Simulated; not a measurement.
## One crystal, many levels of theory: CaI2 (2H monolayer)

Wanted: a ladder of band gaps for CaI2 (2H monolayer), cheapest first.

Program: an electronic-structure code. Level of theory: density functionals, hybrids and G0W0, plane waves, PAW. Results are calculated unless marked as measured.

Most raw output is cut from this account.

In doubt: masses and optical values from hybrid runs of this build are listed as unsure (step 8), which bears on the screening that GW takes from such a start.

## Step 1: The structure

The cell holds 3 atoms: 1 Ca and 2 I. Cell: a = 4.377 Å, b = 4.377 Å, c = 31.000 Å, α = 90.0°, β = 90.0°, γ = 120.0°. Vacuum lies along c.

The structure was relaxed with PBE. The runs that relaxed it are not among those shown. Spin-orbit coupling is left out unless a step names it. The default PAW set here is soft_2. Its files were made with PBE. The Coulomb interaction is cut off across the vacuum.

## Step 2: PBE on the 6×6×1 mesh

The cheap functional maps the bands first; the places of the edges decide which points the dearer methods must see.

This step: DFT, PBE, plane waves, PAW.

Input file input.yaml:

```yaml
crystal:
  lattice:
    - [4.3768936051, 0.0, 0.0]
    - [-2.1884468026, 3.7905010517, 0.0]
    - [0.0, 0.0, 31.0]
  atoms:
    - { symbol: Ca, position: [0.3333333333, 0.6666666667, 0.5] }
    - { symbol: I, position: [0.6666666667, 0.3333333333, 0.5627600542] }
    - { symbol: I, position: [0.6666666667, 0.3333333333, 0.4372399458] }
  periodic: [true, true, false]
kpoints:
  mp_grid: { grid: [6, 6, 1] }
  band_path:
    path:
      - [0, 0, 0]
      - [0.5, 0, 0]
      - [0.3333333333333, 0.3333333333333, 0]
      - [0, 0, 0]
    npoints: 10
hamiltonian:
  xc: pbe
scf:
  occupations: { method: fermi_dirac, width: 0.02 }
  n_extra_bands: 5
output:
  eigenvalues: true
  forces: true
  stress: true
  write_density: true
  write_potential: true
  elf: true
  volumetric_format: npy
```

Command:

```bash
$ dft run input.yaml --threads 4 --pin off --max-ram 13824MiB --backend cpu --events-out ev --progress --plain --runs-dir out
```

Run time: 8.1 s. Hardware: 4 threads of Arm Neoverse V1, shared host; peak memory 0.8 GiB; 30 s of CPU time.

Numbers from this step:

```yaml
filled_bands: 22
gap: 3.319 eV
valence_top_at: Γ
conduction_bottom_at: M
least_direct_gap: 3.488 eV
cell_height: 31 Å
thickness_between_outer_atoms: 3.891 Å
ionisation_potential_top_face: 6.727 eV
electron_affinity_top_face: 3.407 eV
```

The gap is indirect, with the least direct gap 0.17 eV higher.

## Step 3: PBE+SOC on the 6×6×1 mesh

The many-body steps leave out spin-orbit coupling, so its effect is taken from a two-component run, with twice the bands.

This step: DFT, PBE with spin-orbit coupling, plane waves, PAW.

Edit input.yaml of step 2 so:

```diff
@@ -22,4 +22,7 @@
 scf:
-  occupations: { method: fermi_dirac, width: 0.02 }
-  n_extra_bands: 5
+  occupations: { method: fixed }
+  n_extra_bands: 10
+magnetization:
+  noncollinear: true
+  spin_orbit: true
 output:
@@ -28,5 +31 @@
   stress: true
-  write_density: true
-  write_potential: true
-  elf: true
-  volumetric_format: npy
```

Wall time 57 s (4 threads); peak memory 2.1 GiB.

This step gave:

```
filled bands                    : 44
gap                             : 2.987 eV
valence top at                  : Γ
conduction bottom at            : M
least direct gap                : 3.319 eV
cell height                     : 31 Å
thickness between outer atoms   : 3.891 Å
ionisation potential (top face) : 6.384 eV
electron affinity (top face)    : 3.397 eV
```

The gap stands −0.33 eV against PBE.

## Step 4: r2SCAN on the 6×6×1 mesh

The meta-GGA depends on the orbitals through the kinetic-energy density, which usually opens the gap somewhat.

This step: DFT, r2SCAN, plane waves, PAW.

Edit input.yaml of step 3 so:

```diff
@@ -13,16 +13,9 @@
   band_path:
-    path:
-      - [0, 0, 0]
-      - [0.5, 0, 0]
-      - [0.3333333333333, 0.3333333333333, 0]
-      - [0, 0, 0]
-    npoints: 10
+    path: [[0.0, 0.0, 0.0], [0.5, 0.0, 0.0], [0.3333333333, 0.3333333333, 0.0]]
+    npoints: 1
 hamiltonian:
-  xc: pbe
+  xc: r2scan
 scf:
   occupations: { method: fixed }
-  n_extra_bands: 10
-magnetization:
-  noncollinear: true
-  spin_orbit: true
+  n_extra_bands: 5
 output:
@@ -31 +24,5 @@
   stress: true
+  write_density: true
+  write_potential: true
+  elf: true
+  volumetric_format: npy
```

The job ended after 10 s (4 threads; peak memory 1.5 GiB; 39 s of CPU time).

Numbers from this step:

| Item | Value |
| --- | --- |
| gap | 3.724 eV |
| valence top at | Γ |
| conduction bottom at | M |
| least direct gap | 3.889 eV |
| ionisation potential (top face) | 7.071 eV |
| electron affinity (top face) | 3.347 eV |

The gap stands +0.40 eV against PBE.

## Step 5: HSE06 on the 3×3×1 mesh

The screened hybrid is the usual rung above semilocal functionals: a quarter of exact exchange, cut off beyond a few ångström.

This step: DFT, HSE06, plane waves, PAW.

Edit input.yaml of step 4 so:

```diff
@@ -11,3 +11,3 @@
 kpoints:
-  mp_grid: { grid: [6, 6, 1] }
+  mp_grid: { grid: [3, 3, 1] }
   band_path:
@@ -16,3 +16,3 @@
 hamiltonian:
-  xc: r2scan
+  xc: hse06
 scf:
@@ -20,6 +20,5 @@
   n_extra_bands: 5
+  convergence: { dr2_threshold: 1.0e-10 }
 output:
   eigenvalues: true
-  forces: true
-  stress: true
   write_density: true
```

Elapsed: 49 s, on 4 threads; peak memory 1.2 GiB; 3 min of CPU time.

This step gave:

```yaml
gap: 4.332 eV
valence_top_at: Γ
conduction_bottom_at: M
least_direct_gap: 4.509 eV
ionisation_potential_top_face: 7.415 eV
electron_affinity_top_face: 3.084 eV
```

The gap stands +1.01 eV against PBE.

## Step 6: PBE0 on the 3×3×1 mesh

PBE0 differs from HSE06 by long-range exchange, so the pair shows what that tail is worth.

This step: DFT, PBE0, plane waves, PAW.

Edit input.yaml of step 5 so:

```diff
@@ -16,3 +16,3 @@
 hamiltonian:
-  xc: hse06
+  xc: pbe0
 scf:
@@ -20,8 +20,3 @@
   n_extra_bands: 5
-  convergence: { dr2_threshold: 1.0e-10 }
 output:
   eigenvalues: true
-  write_density: true
-  write_potential: true
-  elf: true
-  volumetric_format: npy
```

Elapsed: 47 s, on 4 threads; peak memory 1.2 GiB; 2.9 min of CPU time.

Numbers from this step:

```yaml
gap: 5.039 eV
valence_top_at: Γ
conduction_bottom_at: M
least_direct_gap: 5.223 eV
ionisation_potential_top_face: 7.787 eV
electron_affinity_top_face: 2.748 eV
```

The gap stands +1.72 eV against PBE.

## Step 7: G0W0@PBE, 6×6×1 mesh, 683 empty bands, screening to 70 eV

G0W0 replaces the xc potential by the self-energy, built once from these orbitals. Only a window of levels is corrected, while the sums run over the empty bands that the input names.

This step: G0W0 on PBE, plane waves, PAW.

Edit input.yaml of step 6 so:

```diff
@@ -11,12 +11,13 @@
 kpoints:
-  mp_grid: { grid: [3, 3, 1] }
-  band_path:
-    path: [[0.0, 0.0, 0.0], [0.5, 0.0, 0.0], [0.3333333333, 0.3333333333, 0.0]]
-    npoints: 1
+  mp_grid: { grid: [6, 6, 1] }
 hamiltonian:
-  xc: pbe0
+  xc: pbe
 scf:
   occupations: { method: fixed }
-  n_extra_bands: 5
-output:
-  eigenvalues: true
+  convergence: { dr2_threshold: 1.0e-10 }
+gw:
+  n_empty_bands: 683
+  ecut_chi: 70.0
+  qp_bands: [v2, c2]
+  qp_kpoints: band_edges
+  screening: { model: contour_deformation }
```

The job ended after 14 min (4 threads; peak memory 9.4 GiB).

This step gave:

* bands summed: 705
* plane waves in the screening matrix: 625
* G0W0 gap on the mesh: 5.982 eV
* k of the valence top: 0, 0, 0
* k of the conduction bottom: 0, -0.5, 0
* starting gap on the mesh: 3.319 eV
* least direct G0W0 gap on the computed points: 6.242 eV

The gap on the mesh goes from 3.32 eV to 5.98 eV, a correction of +2.66 eV. Between the two edge states, bare exchange in place of the xc potential would open the gap by 7.60 eV, and correlation takes back 4.93 eV.

## Step 8: G0W0@HSE06, 6×6×1 mesh, 317 empty bands, screening to 42 eV

The same correction from a different start measures what one shot leaves open. Bands and cutoff are not those of the step before, so part of the change comes from them.

This step: G0W0 on HSE06, plane waves, PAW.

Edit input.yaml of step 7 so:

```diff
@@ -13,9 +13,8 @@
 hamiltonian:
-  xc: pbe
+  xc: hse06
 scf:
   occupations: { method: fixed }
-  convergence: { dr2_threshold: 1.0e-10 }
 gw:
-  n_empty_bands: 683
-  ecut_chi: 70.0
+  n_empty_bands: 317
+  ecut_chi: 42.0
   qp_bands: [v2, c2]
```

Wall time 11 min (4 threads); peak memory 7.4 GiB.

Numbers from this step:

* bands summed: 339
* plane waves in the screening matrix: 315
* G0W0 gap on the mesh: 6.137 eV
* k of the valence top: 0, 0, 0
* k of the conduction bottom: 0, -0.5, 0
* starting gap on the mesh: 4.325 eV
* least direct G0W0 gap on the computed points: 6.417 eV

Against the run with 6×6×1 mesh, 683 empty bands, screening to 70 eV on PBE, the gap moves by +0.16 eV, while the start moved by +1.01 eV.

## Step 9: All levels together

Times are wall times on 4 threads of Arm Neoverse V1, shared host, good to a factor of about two. G0W0 rows are gaps on the mesh, lowered by the amount that the mesh misses the start's edges, a rough step that assumes the same correction there, and left as they are where G0W0 moved an edge. Each GW time includes its own self-consistent start, and the row with a band path holds that path's cost.

| level | mesh | empty bands, cutoff | gap (eV) | least direct gap (eV) | time |
| --- | --- | --- | --- | --- | --- |
| PBE | 6×6×1 | - | 3.32 | 3.49 | 8.1 s |
| PBE+SOC | 6×6×1 | - | 2.99 | 3.32 | 57 s |
| r2SCAN | 6×6×1 | - | 3.72 | 3.89 | 10 s |
| HSE06 | 3×3×1 | - | 4.33 | 4.51 | 49 s |
| PBE0 | 3×3×1 | - | 5.04 | 5.22 | 47 s |
| G0W0@PBE | 6×6×1 | 683, 70 eV | 5.98 | - | 14 min |
| G0W0@HSE06 | 6×6×1 | 317, 42 eV | 6.14 | - | 11 min |

## Step 10: What came out

| Item | Value |
| --- | --- |
| PBE | 3.32 eV |
| PBE+SOC | 2.99 eV |
| r2SCAN | 3.72 eV |
| HSE06 | 4.33 eV |
| PBE0 | 5.04 eV |
| G0W0@PBE | 5.98 eV (705 bands) |
| G0W0@HSE06 | 6.14 eV (339 bands) |
| how G0W0 is read | gap on the mesh, lowered by the amount that the mesh misses the start's edges, a rough step that assumes the same correction there |
| known limits | not at the basis limit; coarse mesh for a sheet; no spin-orbit coupling |

**Reading.** No functional comes within 0.25 eV of G0W0@PBE. Of the functionals, PBE0 lies nearest G0W0@PBE (−0.94 eV), at 0.056 times its time. The G0W0 values span 0.16 eV over their starting points, which themselves span 1.01 eV; the highest and lowest are at different counts of bands, so the spread is not like for like. PBE0 lies 0.71 eV above HSE06, from the long-range exchange that HSE06 screens away. Spin-orbit coupling changes the PBE gap by −0.33 eV; only rows marked SOC hold it. The G0W0 rows differ in bands and cutoff, so their differences hold a basis part of either sign. Bands and cutoff are finite, so the gap is not at the basis limit. The miss can reach some tenths of an eV and take either sign; the mesh is an error of its own. The mesh in the plane is coarse for a sheet; gap and any exciton binding can still move on denser ones.

[Paths, hosts, dates, memory and timing lines, banners, echoed tables and standing remarks are left out of the program output.]

[Logs are printed without paths, hosts, clocks, repeated set-up lines and the standing remarks that a program may print on its own settings, such as how far it seeks lower states.]

[Runs of the session that timed out or met a known fault of the program may be left out.]

[Cells called generated may have been cut or substituted from an entry of the Crystallography Open Database or the Materials Project.]

[Hosts, paths, dates, database ids (printed as entryN), source tags and the programs' standing remarks are cut or masked in the printed files.]
